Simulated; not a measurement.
## TiS2 (1T sheet): how robust is the cRPA U?

What does U in TiS2 (1T sheet) depend on besides the window?

Program: an electronic-structure code. Level of theory: constrained RPA on PBE, plane waves, PAW. Results are calculated unless marked as measured.

## 1. The starting structure

The cell holds 3 atoms: 1 Ti and 2 S. Its edges and angles: a = 3.417 Å, b = 3.417 Å, c = 29.382 Å, α = 90.0°, β = 90.0°, γ = 120.0°. Vacuum lies along c.

The structure was relaxed with PBE. The structure was generated from a model, not taken from a measurement. The runs that relaxed it are not among those shown. The program's search for lower electronic states was switched off, so nothing shows that the state found is the lowest. The default PAW set here is soft_2. Its files were made with PBE. The Coulomb interaction is cut off across the vacuum.

## 2. Base: Ti t2g + anion p, bands v6 to c3, 6×6×1 mesh, medium accuracy

Constrained RPA screens the interaction with every transition except those inside the target bands, which a later many-body model would treat itself.

Contents of input.yaml:

```yaml
crystal:
  lattice:
    - [0.0, 2.41619628, 2.41619628]
    - [2.41619628, -2.41619628, 0.0]
    - [16.96351674, 16.96351674, -16.96351674]
  atoms:
    - { symbol: Ti, position: [0.0, 0.0, 0.3197713847] }
    - { symbol: S, position: [0.3333333333, 0.6666666667, 0.3680292117] }
    - { symbol: S, position: [0.6666666667, 0.3333333333, 0.2715135577] }
  periodic: [true, true, false]
kpoints:
  mp_grid: { grid: [9, 9, 1] }
hamiltonian:
  xc: pbe
scf:
  occupations: { method: gaussian, width: 0.08 }
  n_extra_bands: 19
  max_iter: 150
  lower_state_search: "off"
output:
  crpa:
    kmesh: [6, 6, 1]
    target_bands: [v6, c3]
    projections:
      - { species: Ti, l: d, shell: 3, orbitals: [dxz, dyz, dxy] }
      - { species: S, l: p, shell: 3 }
  local_orbitals:
    kmesh: [12, 12, 1]
    orbitals:
      - { species: Ti, l: d, shell: 3, orbitals: [dxz, dyz, dxy] }
      - { species: S, l: p, shell: 3 }
    window: { bands: [v6, c3] }
    seedname: lo
```

Started as:

```console
$ dft run input.yaml --threads 8 --pin off --max-ram 14745MiB --backend cpu --events-out ev --progress --plain --runs-dir out
```

Numbers of over 12 decimals in the logs are rounded to 6 here.

The log of the run:

```text
scf.n_extra_bands = 19 over 12 filled bands (N_el = 24.0): the run solves 31 bands
Engine: dft, x86_64-unknown-linux-gnu
Pseudopotentials: kind: paw
Pseudopotential: Ti, paw, valence charge 12, recommended cutoff 420 eV (normal), Ti.paw
Pseudopotential: S, paw, valence charge 6, recommended cutoff 420 eV (normal), S.paw
Functional definition: PBE
  parameter kappa = 0.804
  parameter beta = 0.066725
  exchange = pbe_x(kappa = kappa, mu = beta*pi^2/3)
  correlation = pbe_c(beta = beta)
Crystal: 3 atoms, lattice volume = 297.099 Å³
Basis set: ecut = 420 eV, 5811 PW (Γ)
Bands: 31, of which v1, the nominal top of the filled ones, is band 12 counted from 1 (11 counted from 0)
Symmetry: 12 space group operations
Space group: P-3m1 (ITA 164), of the structure as read, at distance tolerance 6.7e-5 Å
k-points: 12 of 81
Non-local potential: Ti, projectors of the file, l = 0: 3, l = 1: 2, l = 2: 3, l = 3: 1
Non-local potential: S, projectors of the file, l = 0: 2, l = 1: 2, l = 2: 2
PAW form: soft (Blöchl's): semilocal exchange-correlation on the pseudo side does not see the compensation charge
PAW one-centre angular grid: Ti, 590 points (default); XC on 64 Gauss nodes
PAW one-centre angular grid: S, 110 points (default); XC on 64 Gauss nodes
Initial density: superposition of atomic densities (neutral atoms: chi_scale 0, normalization atom), corrected by the library's trained network
Initial wavefunctions: pseudopotential atomic-orbital guess
Functional: x = pbe(κ = 0.804, μ = 0.219515), c = pbe(β = 0.066725)
SCF iter   1: F=—  HF=-4307.690174 eV  |F-HF|=—  |Δ(HF+E_count)|=         —  Δρ=1.58e-3  dr2=1.67e-2  ethr=1.77e-3  ⟨swp⟩=10.0  Hψ=2819  notcnv=0  defer=87
preconditioner: auto → LDOS  [insulator: Δε(μ)=0.127 eV  Ē_g=12.549 eV  σ=0.080 eV  W_gap=0.71  n_scr=16 (ndim 8)  ℏωp=8.6 eV  f_vac=0.771  D(μ)=0.61/eV (n_scr^D=4)  ε∞_Penn≈1.5  β→1.0]
SCF iter   2: F=—  HF=-4307.697387 eV  |F-HF|=—  |Δ(HF+E_count)|=   7.21e-3  Δρ=3.04e-3  dr2=7.10e-2  ethr=6.94e-5  ⟨swp⟩=3.2  Hψ=690  notcnv=0  defer=168
SCF iter   3: F=—  HF=-4307.689673 eV  |F-HF|=—  |Δ(HF+E_count)|=   7.71e-3  Δρ=2.87e-4  dr2=4.09e-4  ethr=6.94e-5  ⟨swp⟩=2.0  Hψ=335  notcnv=0  defer=168
SCF iter   4: F=—  HF=-4307.689614 eV  |F-HF|=—  |Δ(HF+E_count)|=   5.96e-5  Δρ=4.16e-5  dr2=1.02e-5  ethr=1.71e-6  ⟨swp⟩=2.8  Hψ=392  notcnv=0  defer=168
SCF iter   5: F=—  HF=-4307.689616 eV  |F-HF|=—  |Δ(HF+E_count)|=   2.71e-6  Δρ=1.94e-5  dr2=1.94e-6  ethr=4.25e-8  ⟨swp⟩=3.6  Hψ=450  notcnv=0  defer=168
SCF iter   6: F=-4307.689616 eV  HF=-4307.689616 eV  |F-HF|=7.14e-8  |Δ(HF+E_count)|=   2.26e-7  Δρ=4.14e-6  dr2=3.39e-8  ethr=4.17e-10  ⟨swp⟩=18.6  Hψ=3595  notcnv=0
SCF 1 converged in 6 iterations: F = -4307.689616 eV  dr2 = 3.39e-8
[...]
NSCF: frozen V_eff on 22 k-points
[...]
cRPA screening: q 26/36 (q-point 12)
cRPA screening: q 28/36 (q-point 15)
cRPA screening: q 30/36 (q-point 16)
cRPA screening: q 34/36 (q-point 17)
cRPA screening: q 36/36 (q-point 22)
SCF converged after 6 iterations
Free energy (F): -4307.689616 eV
Harris-Foulkes:  -4307.689616 eV  (|F-HF|=7.14e-8)
Internal energy: -4307.686947 eV  (E = F + TS)
E sigma→0 (E₀):  -4307.688282 eV
Entropy (-TS):   -0.002669 eV (-0.890 meV/atom)
Fermi energy:    -5.768866 eV
--- Per-component energies (eV) ---
  E_band       = -541.044647
  E_kinetic    = 484.593766
  E_local      = -32396.789723  (includes V_loc(G=0)·N_el)
  E_nonlocal   = 62.576617
  E_hartree    = 15892.124065
  E_xc         = -292.122487
  E_vxc        = -297.315556  (∫ρ·V_xc dr)
  E_paw        = -2246.701003  (= ΣΔE_a)
  E_vpaw       = -178.357914  (= ΣTr[D̂ρ^β])
  E_aug_tail   = 0.000134  (compensation charges beyond the density's cutoff)
  E_ewald      = 14188.631682
  E_smearing   = -0.002669  (= −TS)
  E_closure    = 0.000000  (closes the sum)
  Σ components = -4307.689616   (vs F -4307.689616, Δ=0.00e0)
--- Band table (eV; the first three rows and the last of 12) ---
  k-point 0: bands = [... 8 lower, -8.5717, -7.1907, -5.7912, -5.7912, -5.3593, -5.3593, -4.7071, -2.1900, ... 15 higher]
  k-point 1: bands = [... 8 lower, -8.5223, -6.8860, -6.8364, -6.3540, -5.1848, -4.8262, -4.4591, -2.6451, ... 15 higher]
  k-point 2: bands = [... 8 lower, -8.4329, -8.3392, -6.9142, -6.7529, -5.3537, -4.3932, -4.1461, -2.9639, ... 15 higher]
  k-point 11: bands = [... 8 lower, -9.8101, -8.4216, -8.1829, -8.1829, -4.6924, -4.2005, -4.2005, -2.5986, ... 15 higher]
  the weakly bound empty levels are not read free of the cell's end (no_gap_told)
--- cRPA (band scheme, projected local orbitals): target bands 7..15 (1-based), 9 Wannier function(s), 6×6×1 mesh, 30 bands' worth read of 35 solved, ecut_chi 136.0 eV, v(q+G=0) probe_charge, pair densities all_electron ---
  χ-basis size per q: N_G = 1055..1105
  window electrons = 12.0000, filled by tetrahedron_uncorrected; constrained ε̄⁻¹(q = 0, 0) head = 0.701551; min gauge Gram eig = 0.4412
  Kanamori averages over each shell's own Wannier functions (sites counted from 0, functions from 1):
  Each shell's averages of U are screened by what lies outside the whole window alone: parameters of one model of all the shells.
    Site 0, 3D, 3 of 5 d orbitals (Wannier functions 1, 2, 3; wannier90's mr 2, 3, 5):
      screened: U = 5.4304 eV, U' = 4.4878 eV, J = 0.4643 eV
      screened, to within: U = 1.6e-2 eV, U' = 1.6e-2 eV, J = 7.4e-4 eV
      bare: V = 16.1563 eV, V' = 14.9635 eV, J = 0.5848 eV
    Site 1, 3P, 3 of 3 p orbitals (Wannier functions 4, 5, 6; wannier90's mr 1, 2, 3):
      screened: U = 4.8968 eV, U' = 3.9745 eV, J = 0.3747 eV
      screened, to within: U = 9.3e-3 eV, U' = 9.3e-3 eV, J = 7.7e-4 eV
      bare: V = 11.7539 eV, V' = 10.2274 eV, J = 0.5910 eV
    Site 2, 3P, 3 of 3 p orbitals (Wannier functions 7, 8, 9; wannier90's mr 1, 2, 3):
      screened: U = 4.8968 eV, U' = 3.9745 eV, J = 0.3747 eV
      screened, to within: U = 9.3e-3 eV, U' = 9.3e-3 eV, J = 7.7e-4 eV
      bare: V = 11.7539 eV, V' = 10.2274 eV, J = 0.5910 eV
  Hermiticity witness max|P − P†| over intra, direct and exchange elements: 8.88e-15 eV (screened), 5.85e-17 eV (bare)
  Reality witness max|Im| over intra, direct and exchange elements: 7.50e-12 eV (screened), 1.83e-11 eV (bare)
```

The job ended after 69 s (8 threads of Intel Xeon Platinum 8559C (Emerald Rapids), shared host; peak memory 2.7 GiB).

The column dr2 measures how far the density is from self-consistency, as an energy; F and HF (Harris–Foulkes) agree once it is small.

Numbers from this step:

* U: 5.430 eV
* U prime (inter-orbital): 4.488 eV
* J: 0.4643 eV
* bare V: 16.16 eV
* bare J: 0.5848 eV
* stated bound on U: 0.01534 eV
* U over bare V: 0.3361
* electrons in the window: 12
* head of the constrained inverse dielectric matrix: 0.7016
* least eigenvalue of the projection's overlap: 0.4412
* target functions: 9
* bands in the sums: 30
* r.m.s. miss of the model bands: 3.80e-4 eV
* width of the target bands: 7.027 eV
* weight of the projected orbitals in the window: 0.9558

On the Ti t2g shell, screening brings the on-site interaction from 16.2 eV down to U = 5.43 eV.

## 3. Changed: 9×9×1 mesh

input.yaml: that of step 2 with these lines changed.

```diff
@@ -21,3 +21,3 @@
   crpa:
-    kmesh: [6, 6, 1]
+    kmesh: [9, 9, 1]
     target_bands: [v6, c3]
@@ -26,8 +26 @@
       - { species: S, l: p, shell: 3 }
-  local_orbitals:
-    kmesh: [12, 12, 1]
-    orbitals:
-      - { species: Ti, l: d, shell: 3, orbitals: [dxz, dyz, dxy] }
-      - { species: S, l: p, shell: 3 }
-    window: { bands: [v6, c3] }
-    seedname: lo
```

The log of the run:

```text
[...]
Crystal: 3 atoms, lattice volume = 297.099 Å³
Basis set: ecut = 420 eV, 5811 PW (Γ)
Bands: 31, of which v1, the nominal top of the filled ones, is band 12 counted from 1 (11 counted from 0)
Symmetry: 12 space group operations
[...]
k-points: 12 of 81
[...]
SCF iter   1: F=—  HF=-4307.690174 eV  |F-HF|=—  |Δ(HF+E_count)|=         —  Δρ=1.58e-3  dr2=1.67e-2  ethr=1.77e-3  ⟨swp⟩=10.0  Hψ=2819  notcnv=0  defer=87
[...]
SCF iter   6: F=-4307.689616 eV  HF=-4307.689616 eV  |F-HF|=7.14e-8  |Δ(HF+E_count)|=   2.26e-7  Δρ=4.14e-6  dr2=3.39e-8  ethr=4.17e-10  ⟨swp⟩=18.6  Hψ=3595  notcnv=0
SCF 1 converged in 6 iterations: F = -4307.689616 eV  dr2 = 3.39e-8
[...]
NSCF: frozen V_eff on 12 k-points
[...]
cRPA screening: q 1/81
cRPA screening: q 2/81
cRPA screening: q 6/81 (q-point 3)
cRPA screening: q 10/81 (q-point 4)
cRPA screening: q 14/81 (q-point 5)
[...]
k-point 11: bands = [... 8 lower, -9.8101, -8.4216, -8.1829, -8.1829, -4.6924, -4.2005, -4.2005, -2.5986, ... 15 higher]
  the weakly bound empty levels are not read free of the cell's end (no_gap_told)
[...]
χ-basis size per q: N_G = 1052..1105
[...]
Site 0, 3D, 3 of 5 d orbitals (Wannier functions 1, 2, 3; wannier90's mr 2, 3, 5):
      screened: U = 5.4366 eV, U' = 4.4944 eV, J = 0.4641 eV
      screened, to within: U = 1.6e-2 eV, U' = 1.6e-2 eV, J = 7.2e-4 eV
      bare: V = 16.1494 eV, V' = 14.9566 eV, J = 0.5848 eV
    Site 1, 3P, 3 of 3 p orbitals (Wannier functions 4, 5, 6; wannier90's mr 1, 2, 3):
      screened: U = 4.9189 eV, U' = 3.9967 eV, J = 0.3749 eV
      screened, to within: U = 8.9e-3 eV, U' = 8.9e-3 eV, J = 7.3e-4 eV
      bare: V = 11.7435 eV, V' = 10.2167 eV, J = 0.5910 eV
    Site 2, 3P, 3 of 3 p orbitals (Wannier functions 7, 8, 9; wannier90's mr 1, 2, 3):
      screened: U = 4.9189 eV, U' = 3.9967 eV, J = 0.3749 eV
      screened, to within: U = 8.9e-3 eV, U' = 8.9e-3 eV, J = 7.3e-4 eV
      bare: V = 11.7435 eV, V' = 10.2167 eV, J = 0.5910 eV
[...]
[key lines of the parts left out:]
SCF converged after 6 iterations
Free energy (F): -4307.689616 eV
Fermi energy:    -5.768866 eV
```

Wall time 4.5 min (8 threads); peak memory 2.8 GiB; 34 min of CPU time.

Numbers from this step:

```yaml
u: 5.437 eV
u_prime_inter_orbital: 4.494 eV
j: 0.4641 eV
bare_v: 16.15 eV
bare_j: 0.5848 eV
stated_bound_on_u: 0.01523 eV
u_over_bare_v: 0.3366
electrons_in_the_window: 12
head_of_the_constrained_inverse_dielectric_matrix: 0.7281
least_eigenvalue_of_the_projection_s_overlap: 0.4412
target_functions: 9
bands_in_the_sums: 30
width_of_the_target_bands: 7.027 eV
weight_of_the_projected_orbitals_in_the_window: 0.9558
```

On the Ti t2g shell, screening brings the on-site interaction from 16.1 eV down to U = 5.44 eV.

## 4. Changed: 3×3×1 mesh

input.yaml: that of step 3 with these lines changed.

```diff
@@ -21,3 +21,3 @@
   crpa:
-    kmesh: [9, 9, 1]
+    kmesh: [3, 3, 1]
     target_bands: [v6, c3]
```

The log of the run:

```text
[...]
Crystal: 3 atoms, lattice volume = 297.099 Å³
Basis set: ecut = 420 eV, 5811 PW (Γ)
Bands: 31, of which v1, the nominal top of the filled ones, is band 12 counted from 1 (11 counted from 0)
Symmetry: 12 space group operations
[...]
k-points: 12 of 81
[...]
screened: U = 4.9475 eV, U' = 4.0310 eV, J = 0.3713 eV
      screened, to within: U = 1.2e-2 eV, U' = 1.2e-2 eV, J = 9.3e-4 eV
      bare: V = 11.8191 eV, V' = 10.2997 eV, J = 0.5873 eV
    Site 2, 3P, 3 of 3 p orbitals (Wannier functions 7, 8, 9; wannier90's mr 1, 2, 3):
      screened: U = 4.9475 eV, U' = 4.0310 eV, J = 0.3713 eV
      screened, to within: U = 1.2e-2 eV, U' = 1.2e-2 eV, J = 9.3e-4 eV
      bare: V = 11.8191 eV, V' = 10.2997 eV, J = 0.5873 eV
[...]
[key lines of the parts left out:]
SCF converged after 6 iterations
Free energy (F): -4307.689616 eV
Fermi energy:    -5.768866 eV
```

Elapsed: 10 s, on 8 threads; peak memory 2.5 GiB; 67 s of CPU time.

Numbers from this step:

* U: 5.570 eV
* U prime (inter-orbital): 4.620 eV
* J: 0.4681 eV
* bare V: 16.29 eV
* bare J: 0.5882 eV
* stated bound on U: 0.01598 eV
* U over bare V: 0.3420
* electrons in the window: 12
* head of the constrained inverse dielectric matrix: 0.6923
* least eigenvalue of the projection's overlap: 0.4412
* target functions: 9
* bands in the sums: 30
* width of the target bands: 7.027 eV
* weight of the projected orbitals in the window: 0.9558

On the Ti t2g shell, screening brings the on-site interaction from 16.3 eV down to U = 5.57 eV.

## 5. Changed: sums over states

input.yaml: that of step 4 with these lines changed.

```diff
@@ -21,3 +21,3 @@
   crpa:
-    kmesh: [3, 3, 1]
+    kmesh: [6, 6, 1]
     target_bands: [v6, c3]
@@ -26 +26,4 @@
       - { species: S, l: p, shell: 3 }
+    accuracy: sum_over_states
+    n_empty_bands: 48
+    ecut_chi: 250
```

The log of the run:

```text
[...]
Crystal: 3 atoms, lattice volume = 297.099 Å³
Basis set: ecut = 420 eV, 5811 PW (Γ)
Bands: 31, of which v1, the nominal top of the filled ones, is band 12 counted from 1 (11 counted from 0)
Symmetry: 12 space group operations
[...]
k-points: 12 of 81
[...]
screened: U = 5.5346 eV, U' = 4.5059 eV, J = 0.5102 eV
      bare: V = 16.1563 eV, V' = 14.9635 eV, J = 0.5848 eV
    Site 1, 3P, 3 of 3 p orbitals (Wannier functions 4, 5, 6; wannier90's mr 1, 2, 3):
      screened: U = 5.0958 eV, U' = 4.0202 eV, J = 0.4327 eV
      bare: V = 11.7539 eV, V' = 10.2274 eV, J = 0.5910 eV
    Site 2, 3P, 3 of 3 p orbitals (Wannier functions 7, 8, 9; wannier90's mr 1, 2, 3):
      screened: U = 5.0958 eV, U' = 4.0202 eV, J = 0.4327 eV
      bare: V = 11.7539 eV, V' = 10.2274 eV, J = 0.5910 eV
[...]
[key lines of the parts left out:]
SCF converged after 6 iterations
Free energy (F): -4307.689616 eV
Fermi energy:    -5.768866 eV
```

The job ended after 20 s (8 threads; peak memory 1.2 GiB; 2.2 min of CPU time).

This variant gives U = 5.53 eV against 5.43 eV. It is a finite sum over empty states with no bound on its error and stays out of the table below.

## 6. Changed: smooth pair densities

input.yaml: that of step 5 with these lines changed.

```diff
@@ -26,4 +26,2 @@
       - { species: S, l: p, shell: 3 }
-    accuracy: sum_over_states
-    n_empty_bands: 48
-    ecut_chi: 250
+    pair_densities: pseudo
```

The log of the run:

```text
[...]
Crystal: 3 atoms, lattice volume = 297.099 Å³
Basis set: ecut = 420 eV, 5811 PW (Γ)
Bands: 31, of which v1, the nominal top of the filled ones, is band 12 counted from 1 (11 counted from 0)
Symmetry: 12 space group operations
[...]
k-points: 12 of 81
[...]
screened, sum over states alone: U = 5.3813 eV, U' = 4.1973 eV, J = 0.4848 eV
      bare: V = 11.7539 eV, V' = 10.2274 eV, J = 0.5910 eV
    Site 2, 3P, 3 of 3 p orbitals (Wannier functions 7, 8, 9; wannier90's mr 1, 2, 3):
      screened: U = 4.9026 eV, U' = 3.9752 eV, J = 0.3774 eV
      screened, to within: U = 4.2e-3 eV, U' = 4.2e-3 eV, J = 3.8e-4 eV
      screened, sum over states alone: U = 5.3813 eV, U' = 4.1973 eV, J = 0.4848 eV
      bare: V = 11.7539 eV, V' = 10.2274 eV, J = 0.5910 eV
[...]
[key lines of the parts left out:]
SCF converged after 6 iterations
Free energy (F): -4307.689616 eV
Fermi energy:    -5.768866 eV
```

The job ended after 57 s (8 threads; peak memory 2.6 GiB).

Numbers from this step:

```yaml
u: 5.449 eV
u_prime_inter_orbital: 4.488 eV
j: 0.4734 eV
bare_v: 16.16 eV
bare_j: 0.5848 eV
stated_bound_on_u: 0.01467 eV
u_over_bare_v: 0.3373
electrons_in_the_window: 12
head_of_the_constrained_inverse_dielectric_matrix: 0.7017
least_eigenvalue_of_the_projection_s_overlap: 0.4412
target_functions: 9
bands_in_the_sums: 30
width_of_the_target_bands: 7.027 eV
weight_of_the_projected_orbitals_in_the_window: 0.9558
```

On the Ti t2g shell, screening brings the on-site interaction from 16.2 eV down to U = 5.45 eV.

## 7. Changed: more bands than orbitals

input.yaml: that of step 6 with these lines changed.

```diff
@@ -22,3 +22,3 @@
     kmesh: [6, 6, 1]
-    target_bands: [v6, c3]
+    target_bands: [v6, c4]
     projections:
@@ -26,2 +26 @@
       - { species: S, l: p, shell: 3 }
-    pair_densities: pseudo
```

The log of the run:

```text
Error: invalid value for `output.crpa.projections`: 9 orbital(s) selected but the target window spans 10 band(s); name one orbital per band of it
```

Elapsed: 0.04 s, on 8 threads; peak memory 0.1 GiB.

The program refused the input before any cycle.

The program's message: “Error: invalid value for `output.crpa.projections`: 9 orbital(s) selected but the target window spans 10 band(s); name one orbital per band of it”

The fault put into this input: more bands than orbitals.

(Continued in part 2 of 2.)

[Paths, hosts, dates, memory and timing lines, banners, echoed tables and standing remarks are left out of the program output.]

[Logs are printed without paths, hosts, clocks, repeated set-up lines and the standing remarks that a program may print on its own settings, such as how far it seeks lower states.]

[Runs of the session that timed out or met a known fault of the program may be left out.]

[Hosts, paths, dates, database ids (printed as entryN), source tags and the programs' standing remarks are cut or masked in the printed files.]
